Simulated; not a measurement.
# Al6Si (built on the sites of a database entry of SiB6): phonon inputs changed

Which inputs matter for the phonons of Al6Si (built on the sites of a database entry of SiB6), and which break the run?

Method: DFT PBEsol, scalar-relativistic, plane waves, PAW.

The structure was built from a prototype and need not be the compound's stable phase.

**1. The structure**

Symmetry: Pm-3m, No. 221, cubic system. The conventional cell has a = 6.149 Å, b = 6.149 Å, c = 6.149 Å, α = 90.00°, β = 90.00°, γ = 90.00°. Si has 24 Al at 4.51 Å nearest. Al has 5 Al at 2.43 to 2.63 Å nearest. Farther neighbours are not listed.

**2. Linear response at the zone centre**

The cell comes from relaxations at this level that are not shown. The zone centre is the only wavevector solved here; it holds the modes that light can see, as far as symmetry allows. No field response is asked, since the mesh shows no gap.

Contents of input.yaml:

```yaml
crystal:
  lattice:
    - [6.1489135354, 0.0, 0.0]
    - [0.0, 6.1489135354, 0.0]
    - [0.0, 0.0, 6.1489135354]
  atoms:
    - { symbol: Si, position: [0.0, 0.0, 0.0] }
    - { symbol: Al, position: [0.1974385139, 0.5, 0.5] }
    - { symbol: Al, position: [0.5, 0.1974385139, 0.5] }
    - { symbol: Al, position: [0.8025614861, 0.5, 0.5] }
    - { symbol: Al, position: [0.5, 0.8025614861, 0.5] }
    - { symbol: Al, position: [0.5, 0.5, 0.1974385139] }
    - { symbol: Al, position: [0.5, 0.5, 0.8025614861] }
kpoints:
  mp_grid: { grid: [6, 6, 6] }
hamiltonian:
  xc: pbesol
scf:
  occupations: { method: methfessel_paxton, width: 0.15 }
output:
  eigenvalues: true
phonons:
  method: dfpt
```

Started as:

```sh
$ dft run input.yaml --threads 8 --pin off --max-ram 14336MiB --backend cpu --events-out ev --progress --plain --runs-dir out
```

Numbers of over 12 decimals in the logs are rounded to 6 here.

The log of the run:

```text
zone centre: on kpoints.mp_grid the ground state, and the responses unless they are solved on pairs of k-points, stand on 64 of the mesh's 216 k-points, reduced under 4 symmetry operations, with k and −k counted as one. Each operation leaves every solved displacement unchanged or reverses it
Engine: dft, aarch64-unknown-linux-gnu
Pseudopotentials: kind: paw
Pseudopotential: Si, paw, valence charge 4, recommended cutoff 420 eV (normal), Si.paw
Pseudopotential: Al, paw, valence charge 3, recommended cutoff 420 eV (normal), Al.paw
Functional definition: PBEsol
  exchange = pbesol_x
  correlation = pbesol_c
Crystal: 7 atoms, lattice volume = 232.485 Å³
Basis set: ecut = 420 eV, 4553 PW (Γ), exchange–correlation on 90×90×90 points (8 copies of the dense FFT grid, shifted against one another)
Bands: 18, of which v1, the nominal top of the filled ones, is band 11 counted from 1 (10 counted from 0)
Symmetry: 48 space group operations
k-points: 64 of 216 (irreducible under 4 space group operations, time reversal used)
Non-local potential: Si, projectors of the file, l = 0: 2, l = 1: 2, l = 2: 2
Non-local potential: Al, projectors of the file, l = 0: 2, l = 1: 2, l = 2: 1
PAW form: soft (Blöchl's): semilocal exchange-correlation on the pseudo side does not see the compensation charge
PAW frozen core: Si, regenerated for the run's functional, and the local potential with it (the file was generated under x = pbe(κ = 0.804, μ = 0.219515), c = pbe(β = 0.066725))
PAW frozen core: Al, regenerated for the run's functional, and the local potential with it (the file was generated under x = pbe(κ = 0.804, μ = 0.219515), c = pbe(β = 0.066725))
PAW one-centre angular grid: Si, 110 points (default); XC on 64 Gauss nodes
PAW one-centre angular grid: Al, 110 points (default); XC on 64 Gauss nodes
Initial density: superposition of atomic densities (neutral atoms: chi_scale 0, normalization atom), corrected by the library's trained network
Initial wavefunctions: pseudopotential atomic-orbital guess
Functional: x = pbesol(κ = 0.804, μ = 0.123457), c = pbesol(β = 0.046)
SCF iter   1: F=—  HF=-3760.556670 eV  |F-HF|=—  |Δ(HF+E_count)|=         —  Δρ=1.06e-2  dr2=1.71e0  ethr=1.77e-3  ⟨swp⟩=7.5  Hψ=7407  notcnv=0
preconditioner: auto → Resta (q_TF=auto, 1.842 Å⁻¹)  ε∞=5.9  [insulator: Δε(μ)=0.137 eV  Ē_g=5.137 eV  σ=0.150 eV  W_gap=0.65  n_scr=26 (ndim 8)  ℏωp=11.4 eV  f_vac=0.000  D(μ)=3.51/eV (n_scr^D=18)  ε∞_Penn≈5.9]
SCF iter   2: F=—  HF=-3760.406562 eV  |F-HF|=—  |Δ(HF+E_count)|=   1.50e-1  S|Δr|=    0.00e0  Δρ=3.64e-3  dr2=1.28e-1  ethr=1.77e-3  ⟨swp⟩=1.2  Hψ=1683  notcnv=0
preconditioner: auto → Kerker (q_TF=auto, 1.842 Å⁻¹)  [metal: Δε(μ)=0.080 eV  Ē_g=5.097 eV  σ=0.150 eV  W_gap=0.40  n_scr=26 (ndim 8)  ℏωp=11.4 eV  f_vac=0.000  D(μ)=6.92/eV (n_scr^D=56)]
SCF iter   3: F=—  HF=-3760.392421 eV  |F-HF|=—  |Δ(HF+E_count)|=   1.41e-2  S|Δr|=    0.00e0  Δρ=1.43e-3  dr2=8.57e-3  ethr=5.81e-4  ⟨swp⟩=1.0  Hψ=1125  notcnv=0
SCF iter   4: F=—  HF=-3760.392031 eV  |F-HF|=—  |Δ(HF+E_count)|=   3.90e-4  S|Δr|=    0.00e0  Δρ=3.95e-4  dr2=1.40e-3  ethr=3.89e-5  ⟨swp⟩=2.3  Hψ=1734  notcnv=0
SCF iter   5: F=—  HF=-3760.392087 eV  |F-HF|=—  |Δ(HF+E_count)|=   5.60e-5  S|Δr|=    0.00e0  Δρ=3.26e-4  dr2=1.74e-3  ethr=6.35e-6  ⟨swp⟩=2.0  Hψ=1578  notcnv=0
SCF iter   6: F=—  HF=-3760.391981 eV  |F-HF|=—  |Δ(HF+E_count)|=   1.06e-4  S|Δr|=    0.00e0  Δρ=1.12e-4  dr2=2.09e-4  ethr=6.35e-6  ⟨swp⟩=1.0  Hψ=1133  notcnv=0
SCF iter   7: F=—  HF=-3760.391968 eV  |F-HF|=—  |Δ(HF+E_count)|=   1.29e-5  S|Δr|=    0.00e0  Δρ=2.90e-5  dr2=1.36e-5  ethr=9.52e-7  ⟨swp⟩=1.0  Hψ=1134  notcnv=0
SCF iter   8: F=—  HF=-3760.391968 eV  |F-HF|=—  |Δ(HF+E_count)|=   6.09e-7  S|Δr|=    0.00e0  Δρ=4.98e-6  dr2=4.06e-7  ethr=6.16e-8  ⟨swp⟩=1.1  Hψ=1134  notcnv=0
SCF iter   9: F=—  HF=-3760.391963 eV  |F-HF|=—  |Δ(HF+E_count)|=   5.39e-6  S|Δr|=    0.00e0  Δρ=5.19e-7  dr2=1.94e-9  ethr=1.85e-9  ⟨swp⟩=1.8  Hψ=1435  notcnv=0
SCF iter  10: F=—  HF=-3760.391963 eV  |F-HF|=—  |Δ(HF+E_count)|=   1.19e-9  S|Δr|=    0.00e0  Δρ=1.41e-7  dr2=1.24e-10  ethr=8.82e-12  ⟨swp⟩=2.1  Hψ=1850  notcnv=0
SCF iter  11: F=-3760.391963 eV  HF=-3760.391963 eV  |F-HF|=0.00e0  |Δ(HF+E_count)|=  1.32e-11  S|Δr|=    0.00e0  Δρ=2.96e-8  dr2=3.62e-12  ethr=1.00e-12  ⟨swp⟩=8.1  Hψ=5683  notcnv=0
SCF 1 converged in 11 iterations: F = -3760.391963 eV  dr2 = 3.62e-12
  greatest PAW one-centre occupation: 0.762 electrons in one spin orbital (limit 2), on the Si atom at site 0 (counted from 0), in its partial waves of l = 0
DFPT response loops at Γ: preconditioner auto → Kerker (q_TF=auto, 1.842 Å⁻¹) (partly filled bands, converged f_vac=0.000); β = 1.00, the filter's whole step (`scf.mixing.beta` (0.50) is not read by the response loops under this deck's `scf.mixing.preconditioner`; to damp them name `kerker` or `kerker_dos`, under which they read `scf.mixing.beta`, and type it under 1.00, their step now; both keys bind the ground state too); Broyden in place of MSR1
SCF converged after 11 iterations
Stability not checked: this state was not tested for a lower state beside it, because cold or Methfessel-Paxton smearing, or corrected tetrahedra, fill the levels in a way that the test cannot read (fill_not_monotonic; see scf.lower_state_search)
Free energy (F): -3760.391963 eV
Harris-Foulkes:  -3760.391963 eV  (|F-HF|=0.00e0)
Internal energy: -3760.385059 eV  (E = F + TS)
E sigma→0 (E₀):  -3760.390237 eV
Entropy (-TS):   -0.006904 eV (-0.986 meV/atom)
Fermi energy:    1.624658 eV
--- Per-component energies (eV) ---
  E_band       = -38.679469
  E_kinetic    = 157.771626
  E_local      = -203.023227  (includes V_loc(G=0)·N_el)
  E_nonlocal   = 92.758217
  E_hartree    = 70.648590
  E_xc         = -277.394235
  E_vxc        = -203.462970  (∫ρ·V_xc dr)
  E_paw        = -3227.104372  (= ΣΔE_a)
  E_vpaw       = -24.020292  (= ΣTr[D̂ρ^β])
  E_aug_tail   = -0.000007  (compensation charges beyond the density's cutoff)
  E_ewald      = -374.188047
  E_core_change = 0.146395  (= ΣΔE_core)
  E_smearing   = -0.006904  (= −TS)
  E_closure    = 0.000000  (closes the sum)
  Σ components = -3760.391963   (vs F -3760.391963, Δ=0.00e0)
--- Band table (eV; the first three rows and the last of 64) ---
  k-point 0: bands = [... 7 lower, -0.9496, 1.6768, 1.6768, 1.6768, 2.0752, 2.0752, 2.0752, 3.5808, ... 3 higher]
  k-point 1: bands = [... 7 lower, -0.6479, 1.3005, 1.3005, 1.7601, 2.0958, 2.2001, 2.2001, 3.3428, ... 3 higher]
  k-point 2: bands = [... 7 lower, 0.4181, 0.8205, 0.8205, 1.9034, 2.1388, 2.3419, 2.3419, 2.9912, ... 3 higher]
  k-point 63: bands = [... 7 lower, -0.2609, 1.5305, 1.5305, 1.5305, 2.6012, 2.6012, 2.6012, 3.8853, ... 3 higher]
--- Phonons (Γ-DFPT): 3 representative perturbations + reference, on 64 of 216 k-points (Σ response iterations 10) ---
  k mesh reduced under 4 symmetry operations, with k and −k counted as one. Each operation leaves every solved displacement unchanged or reverses it
  ASR residual: 2.265e-5 → 0.000e0 eV/Å²; symmetrization residual: 3.762e-7 eV/Å²
  ASR residual per site (eV/Å²): 1.33e-5 2.27e-5 2.27e-5 2.27e-5 2.27e-5 2.27e-5 2.27e-5
  Γ frequencies (cm⁻¹): -143.06 -143.06 -143.06 -69.61 -69.61 -69.61 0.00 0.00 0.00 165.43 165.43 165.43 232.02 232.02 232.02 304.93 304.93 304.93 445.68 445.68 553.47
  non-analytic LO–TO correction: not included (Born effective charges unavailable; polar crystals: no LO–TO splitting at Γ)
```

The job ended after 12 s (8 threads of Arm Neoverse V2, shared host; peak memory 1.4 GiB; 89 s of CPU time).

This step gave:

| Item | Value |
| --- | --- |
| volume per atom | 33.21 Å³ |
| gap on the k-mesh | 0 eV |
| sum-rule residual before enforcement | 2.27e-5 eV/Å² |
| point group | m-3m |
| highest optical mode at the zone centre (no LO-TO term) | 553.5 cm⁻¹ |
| lowest optical zone-centre mode | -143.1 cm⁻¹ |

Patterns of degenerate modes are one choice out of their space. The modes at Γ (shares of kinetic energy by element, %) (negative means imaginary):

```tsv
mode	frequency (cm⁻¹)	symmetry	Si %	Al %
1	-143.1	T1u	85	15
2	-143.1	T1u	85	15
3	-143.1	T1u	85	15
4	-69.6	T1g	0	100
5	-69.6	T1g	0	100
6	-69.6	T1g	0	100
7	0.0	acoustic	15	85
8	0.0	acoustic	15	85
9	0.0	acoustic	15	85
10	165.4	T2u	0	100
11	165.4	T2u	0	100
12	165.4	T2u	0	100
13	232.0	T2g	0	100
14	232.0	T2g	0	100
15	232.0	T2g	0	100
16	304.9	T1u	0	100
17	304.9	T1u	0	100
18	304.9	T1u	0	100
19	445.7	Eg	0	100
20	445.7	Eg	0	100
21	553.5	A1g	0	100
```

Displacements in mode 3 (-143.1 cm⁻¹), the largest set to 1:
```
Si1  0.02  1.00 -0.55
Al2  0.00 -0.17  0.10
Al3  0.00 -0.17  0.10
Al4  0.00 -0.17  0.10
Al5  0.00 -0.17  0.10
Al6  0.00 -0.17  0.10
Al7  0.00 -0.17  0.10
```

Displacements in mode 6 (-69.6 cm⁻¹), the largest set to 1:
```
Si1  0.00  0.00  0.00
Al2  0.00  0.08 -0.17
Al3 -0.08  0.00 -1.00
Al4  0.00 -0.08  0.17
Al5  0.08  0.00  1.00
Al6  0.17  1.00  0.00
Al7 -0.17 -1.00  0.00
```

Before it was imposed, the acoustic sum rule was missed by 2.3e-5 eV/Å². Small misses are needed for a sound result but don't prove that mesh and cutoff are converged. The lowest optical mode is imaginary, 143.1i cm⁻¹, so the energy falls along it.

**3. Test: three SCF iterations**

The change under test: three SCF iterations. The ground state may not be reached.

Changes to input.yaml since step 2:

```diff
@@ -19,2 +19,3 @@
   occupations: { method: methfessel_paxton, width: 0.15 }
+  max_iter: 3
 output:
```

The log of the run:

```text
zone centre: on kpoints.mp_grid the ground state, and the responses unless they are solved on pairs of k-points, stand on 64 of the mesh's 216 k-points, reduced under 4 symmetry operations, with k and −k counted as one. Each operation leaves every solved displacement unchanged or reverses it
Engine: dft, aarch64-unknown-linux-gnu
Pseudopotentials: kind: paw
Pseudopotential: Si, paw, valence charge 4, recommended cutoff 420 eV (normal), Si.paw
Pseudopotential: Al, paw, valence charge 3, recommended cutoff 420 eV (normal), Al.paw
Functional definition: PBEsol
  exchange = pbesol_x
  correlation = pbesol_c
Crystal: 7 atoms, lattice volume = 232.485 Å³
Basis set: ecut = 420 eV, 4553 PW (Γ), exchange–correlation on 90×90×90 points (8 copies of the dense FFT grid, shifted against one another)
Bands: 18, of which v1, the nominal top of the filled ones, is band 11 counted from 1 (10 counted from 0)
Symmetry: 48 space group operations
k-points: 64 of 216 (irreducible under 4 space group operations, time reversal used)
Non-local potential: Si, projectors of the file, l = 0: 2, l = 1: 2, l = 2: 2
Non-local potential: Al, projectors of the file, l = 0: 2, l = 1: 2, l = 2: 1
PAW form: soft (Blöchl's): semilocal exchange-correlation on the pseudo side does not see the compensation charge
PAW frozen core: Si, regenerated for the run's functional, and the local potential with it (the file was generated under x = pbe(κ = 0.804, μ = 0.219515), c = pbe(β = 0.066725))
PAW frozen core: Al, regenerated for the run's functional, and the local potential with it (the file was generated under x = pbe(κ = 0.804, μ = 0.219515), c = pbe(β = 0.066725))
PAW one-centre angular grid: Si, 110 points (default); XC on 64 Gauss nodes
PAW one-centre angular grid: Al, 110 points (default); XC on 64 Gauss nodes
Initial density: superposition of atomic densities (neutral atoms: chi_scale 0, normalization atom), corrected by the library's trained network
Initial wavefunctions: pseudopotential atomic-orbital guess
Functional: x = pbesol(κ = 0.804, μ = 0.123457), c = pbesol(β = 0.046)
SCF iter   1: F=—  HF=-3760.557332 eV  |F-HF|=—  |Δ(HF+E_count)|=         —  Δρ=1.07e-2  dr2=1.75e0  ethr=1.77e-3  ⟨swp⟩=5.7  Hψ=14974  notcnv=0
preconditioner: auto → Resta (q_TF=auto, 1.842 Å⁻¹)  ε∞=5.9  [insulator: Δε(μ)=0.138 eV  Ē_g=5.137 eV  σ=0.150 eV  W_gap=0.65  n_scr=26 (ndim 8)  ℏωp=11.4 eV  f_vac=0.000  D(μ)=3.51/eV (n_scr^D=18)  ε∞_Penn≈5.9]
SCF iter   2: F=—  HF=-3760.405899 eV  |F-HF|=—  |Δ(HF+E_count)|=   1.51e-1  S|Δr|=    0.00e0  Δρ=3.57e-3  dr2=1.18e-1  ethr=1.77e-3  ⟨swp⟩=5.6  Hψ=8220  notcnv=0
preconditioner: auto → Kerker (q_TF=auto, 1.842 Å⁻¹)  [metal: Δε(μ)=0.077 eV  Ē_g=5.096 eV  σ=0.150 eV  W_gap=0.38  n_scr=26 (ndim 8)  ℏωp=11.4 eV  f_vac=0.000  D(μ)=6.92/eV (n_scr^D=56)]
SCF iter   3: F=—  HF=-3760.392694 eV  |F-HF|=—  |Δ(HF+E_count)|=   1.32e-2  S|Δr|=    0.00e0  Δρ=1.43e-3  dr2=8.60e-3  ethr=5.38e-4  ⟨swp⟩=4.5  Hψ=7845  notcnv=0
Error: did not converge after 3 iterations: dr2 = 8.60e-3 (threshold 1.00e-11), under the density mixer `msr1`, which `scf.mixing.algorithm: auto` chose by the deck's other keys (type `scf.mixing.algorithm: msr1` to keep it); raise `scf.max_iter`, which need not help a stalled SCF, or adjust the mixing (`scf.mixing`) or, under a smearing, its width (`scf.occupations.width`, in either direction: another width is another result); this SCF holds its density and magnetisation to the symmetry operations that it keeps, and cannot end on a state that breaks one of them: if the state sought breaks one, re-run with `crystal.symmetry.detect: [rest of the remark cut]
```

The job ended after 1.9 s (8 threads; peak memory 0.71 GiB).

No converged result was reached; the numbers in the log don't describe the system.

The fault put into the input: too few SCF iterations.

**4. Test: Gaussian smearing 0.01 eV**

The change under test: Gaussian smearing 0.01 eV. Smearing changes how the states near the Fermi level or the gap screen a displacement. Against the base run the input also has a 1×1×1 q mesh.

Changes to input.yaml since step 3:

```diff
@@ -18,4 +18,3 @@
 scf:
-  occupations: { method: methfessel_paxton, width: 0.15 }
-  max_iter: 3
+  occupations: { method: gaussian, width: 0.01 }
 output:
@@ -24 +23,8 @@
   method: dfpt
+  qmesh: [1, 1, 1]
+  temperatures: { t_max: 1000, t_step: 50 }
+  qpath:
+    path:
+      - [[0.0, 0.0, 0.0], [0.0, 0.5, 0.0], [0.5, 0.5, 0.0], [0.0, 0.0, 0.0], [0.5, 0.5, 0.5], [0.0, 0.5, 0.0]]
+      - [[0.5, 0.5, 0.5], [0.5, 0.5, 0.0]]
+    npoints: 10
```

The log of the run:

```text
[...]
Crystal: 7 atoms, lattice volume = 232.485 Å³
Basis set: ecut = 420 eV, 4553 PW (Γ), exchange–correlation on 90×90×90 points (8 copies of the dense FFT grid, shifted against one another)
Bands: 18, of which v1, the nominal top of the filled ones, is band 11 counted from 1 (10 counted from 0)
Symmetry: 48 space group operations
k-points: 64 of 216 (irreducible under 4 space group operations, time reversal used)
[...]
SCF iter   1: F=—  HF=-3760.558342 eV  |F-HF|=—  |Δ(HF+E_count)|=         —  Δρ=1.01e-2  dr2=1.55e0  ethr=1.77e-3  ⟨swp⟩=9.1  Hψ=7902  notcnv=0
[...]
SCF iter  13: F=-3760.386479 eV  HF=-3760.386479 eV  |F-HF|=2.73e-12  |Δ(HF+E_count)|=  4.09e-11  Δρ=2.25e-8  dr2=5.47e-12  ethr=1.00e-12  ⟨swp⟩=10.6  Hψ=6959  notcnv=0
SCF 1 converged in 13 iterations: F = -3760.386479 eV  dr2 = 5.47e-12
[...]
phonons: the bands overlap, so this run is a metal and interpolates without the dipole-dipole term. If the crystal is really an insulator or semiconductor, its LO-TO splitting is missing
[...]
SCF converged after 13 iterations
Free energy (F): -3760.386479 eV
[...]
Internal energy: -3760.385341 eV  (E = F + TS)
E sigma→0 (E₀):  -3760.385910 eV
Entropy (-TS):   -0.001139 eV (-0.163 meV/atom)
Fermi energy:    1.667649 eV
[...]
--- Band table (eV; the first three rows and the last of 64) ---
  k-point 0: bands = [... 7 lower, -0.9569, 1.6955, 1.6955, 1.6955, 2.0678, 2.0678, 2.0678, 3.5744, ... 3 higher]
  k-point 1: bands = [... 7 lower, -0.6551, 1.3069, 1.3069, 1.7783, 2.0883, 2.2060, 2.2060, 3.3375, ... 3 higher]
  k-point 2: bands = [... 7 lower, 0.4109, 0.8231, 0.8231, 1.9205, 2.1311, 2.3533, 2.3533, 2.9870, ... 3 higher]
  k-point 63: bands = [... 7 lower, -0.2603, 1.5208, 1.5208, 1.5208, 2.6163, 2.6163, 2.6163, 3.8784, ... 3 higher]
[...]
ASR residual: 1.108e-4 → 0.000e0 eV/Å²; symmetrization residual: 8.948e-8 eV/Å²
  ASR residual per site (eV/Å²): 2.85e-5 1.11e-4 1.11e-4 1.11e-4 1.11e-4 1.11e-4 1.11e-4
[...]
--- Phonons (arbitrary-q DFPT): 1 irreducible q on the 1×1×1 mesh ---
  q = [0.0000, 0.0000, 0.0000] (star 1, of the zone-centre solve; hermiticity 1.19e-8, symmetrization 1.89e-15): -149.17 -149.17 -149.17 -70.77 -70.77 -70.77 -0.00 0.00 0.00 165.49 165.49 165.49 235.44 235.44 235.44 304.56 304.56 304.56 459.86 459.86 551.42
  sum rule: each row above includes the acoustic sum rule's correction from the zone centre's row sums; it moved no ω² by more than (1.06 cm⁻¹)²
  mesh force constants: q→R imaginary residual 0.00e0; ASR residual 1.108e-4 → 0.000e0 eV/Å²; symmetrization residual 7.105e-15 eV/Å²
  interpolated dispersion: 62 rows × 21 modes
  density of states and harmonic sums: on the 10×10×10 q-mesh, interpolated from the force constants of a 1×1×1 supercell (no non-analytic term)
  largest difference from the sums on the solved wave vectors: F 4.00e-1 eV, S 5.72e-4 and C_V 1.75e-4 eV/K
  zero-point energy: 0.228890 eV/cell   skipped modes (ω ≤ 0): 393, of them read as no rigid motion or as one in doubt: 390 (7.005e0 modes/cell left out, lowest -149.17 cm⁻¹)   left out of the sums: 3.34e-1 of the cell's modes: C_V's classical limit lies that fraction below 3 k_B per atom; for a crystal, a wire or a layer, F and S can be off by more, and a phonons.interpolated_qmesh denser along its periods is the remedy for the sampling
```

Elapsed: 12 s, on 8 threads; peak memory 1.4 GiB; 80 s of CPU time.

This step gave:

- sum-rule residual before enforcement: 1.11e-4 eV/Å²
- highest optical mode at the zone centre (no LO-TO term): 551.4 cm⁻¹
- lowest optical zone-centre mode: -149.2 cm⁻¹
- lowest mode on the q mesh (acoustic modes at Γ apart): -149.2 cm⁻¹
- highest frequency at a solved wavevector (no LO-TO term at Γ): 551.4 cm⁻¹

Frequencies (cm⁻¹) solved at each irreducible wavevector; negative means imaginary. Frequencies by wavevector, by row:

```tsv
q in reciprocal lattice units	star	mode 1	mode 2	mode 3	mode 4	mode 19	mode 20	mode 21
0 0 0	1	-149.2	-149.2	-149.2	-70.8	459.9	459.9	551.4
```

Patterns of degenerate modes are one choice out of their space. Modes at Γ, with each element's share of the kinetic energy (negative means imaginary):

```tsv
mode	frequency (cm⁻¹)	symmetry	Si %	Al %
1	-149.2	T1u	85	15
2	-149.2	T1u	85	15
3	-149.2	T1u	85	15
4	-70.8	T1g	0	100
5	-70.8	T1g	0	100
6	-70.8	T1g	0	100
7	0.0	acoustic	15	85
8	0.0	acoustic	15	85
9	0.0	acoustic	15	85
10	165.5	T2u	0	100
11	165.5	T2u	0	100
12	165.5	T2u	0	100
13	235.4	T2g	0	100
14	235.4	T2g	0	100
15	235.4	T2g	0	100
16	304.6	T1u	0	100
17	304.6	T1u	0	100
18	304.6	T1u	0	100
19	459.9	Eg	0	100
20	459.9	Eg	0	100
21	551.4	A1g	0	100
```

With Gaussian smearing 0.01 eV the modes at Γ move by up to 14.2 cm⁻¹.

**5. Outcome**

```
highest optical mode at the zone centre (no LO-TO term), base                      : 553 cm⁻¹
lowest optical zone-centre mode, base                                              : -143 cm⁻¹
highest optical mode at the zone centre (no LO-TO term), Gaussian smearing 0.01 eV : 551 cm⁻¹
lowest optical zone-centre mode, Gaussian smearing 0.01 eV                         : -149 cm⁻¹
```

In words: With three SCF iterations the run did not converge: too few SCF iterations. With Gaussian smearing 0.01 eV the modes at Γ move by up to 14.2 cm⁻¹. The base run itself has imaginary modes: it ran to its end, but the structure is not a minimum. With no gap, or one that is small against the smearing, the frequencies hang on the k mesh and the smearing, most of all near Kohn anomalies. The starting cell was built on a prototype and not taken from a measurement, so the phase need not exist. These are harmonic frequencies at zero temperature: anharmonic shifts, linewidths and thermal expansion are left out.

[Logs are printed without paths, hosts, clocks, repeated set-up lines and the standing remarks that a program may print on its own settings, such as how far it seeks lower states.]

[Hosts, paths, dates, database ids (printed as entryN), source tags and the programs' standing remarks are cut or masked in the printed files.]
